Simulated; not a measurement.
## VSi2As4 bilayer, AB: dipole of the cell against applied field, fitted and tested on a withheld row

System: VSi2As4 bilayer, AB, 8 As, 4 Si and 2 V in the cell. Cell as run: a = 3.583, b = 3.583, c = 40.602 Å, angles 90.0, 90.0, 120.0°, 14 atoms. From the study “VSi2As4 bilayer (AB) in a perpendicular field”.

Method: plane-wave DFT, PBE-D3(BJ), built-in PAW; response to a field along the normal, atoms held. The program's warnings: xc potential rough in thin density. There is no gap over 0.03 eV, with or without the field. Spin-orbit coupling is left out. The outer anions sit over the metal atoms, one of several polytypes of such layers and not the lowest for every compound.

Results; the value marked ? is withheld:

```
applied field (V/Å)  dipole of the cell (e·Å)
               -0.2                   -0.3029
               -0.1                   -0.1517
                  0                         ?
                0.1                    0.1507
                0.2                    0.3020
               0.35                    0.5289
```

What dipole of the cell should the row at applied field = 0 V/Å hold? Fit a suitable law to the other rows.

**Law.** In a weak field the induced dipole is proportional to the field, so the points should lie on a straight line whose intercept is the permanent dipole. In symbols, p = c0 + c1 F, with dipole of the cell in e·Å.

**Fit.** Least squares on 5 rows: the means are 0.07 for F and 0.1054 for the value; the sums about the means are Sxx = 0.198 and Sxy = 0.299445. So c1 = Sxy/Sxx = 1.51235 and c0 = 0.1054 − c1 × 0.07 = -4.6439e-4.

```
applied field (V/Å)  computed       fit  computed − fit
               -0.2   -0.3029  -0.30293         0.00003
               -0.1   -0.1517  -0.15170         0.00000
                0.1    0.1507   0.15077        -0.00007
                0.2    0.3020   0.30201        -0.00001
               0.35    0.5289   0.52886         0.00004
```

The slope, 1.51 e Å²/V, is the response of the cell; times 14.40 eV Å it is a polarisability volume α of 21.8 Å³. Over the cell's area of 11.12 Å², 4πα/A = 24.6 Å, which in a slab model is d (1 − 1/ε).

**Prediction.** At applied field = 0 V/Å the law predicts -0.00046 e·Å. The computed value is -0.0005 e·Å, within one unit of its last digit of the prediction. The row lies between fitted rows, so this is an interpolation. The miss is of the size of the rounding of the printed values.

Wall times in the study that this comes from, which may hold more runs than are used here (PBE-D3(BJ), spin-polarised, VSi2As4, 14 atoms, k-mesh 18×18×1, cutoff 420 eV), all on 4 threads of Arm Neoverse V1, shared host:

| run | runs | wall time |
| --- | --- | --- |
| SCF, bands and DOS | 2 | 5.8 to 6.1 min each |
| SCF and bands | 4 | 5.1 to 5.3 min each |

[Logs are printed without paths, hosts, clocks, repeated set-up lines and the standing remarks that a program may print on its own settings, such as how far it seeks lower states.]

[Hosts, paths, dates, database ids (printed as entryN), source tags and the programs' standing remarks are cut or masked in the printed files.]

[Maps of the electrostatic potential energy from the program leave out the sawtooth potential of an applied field or a dipole correction, so their vacuum need not be flat; planar profiles and work functions include it.]
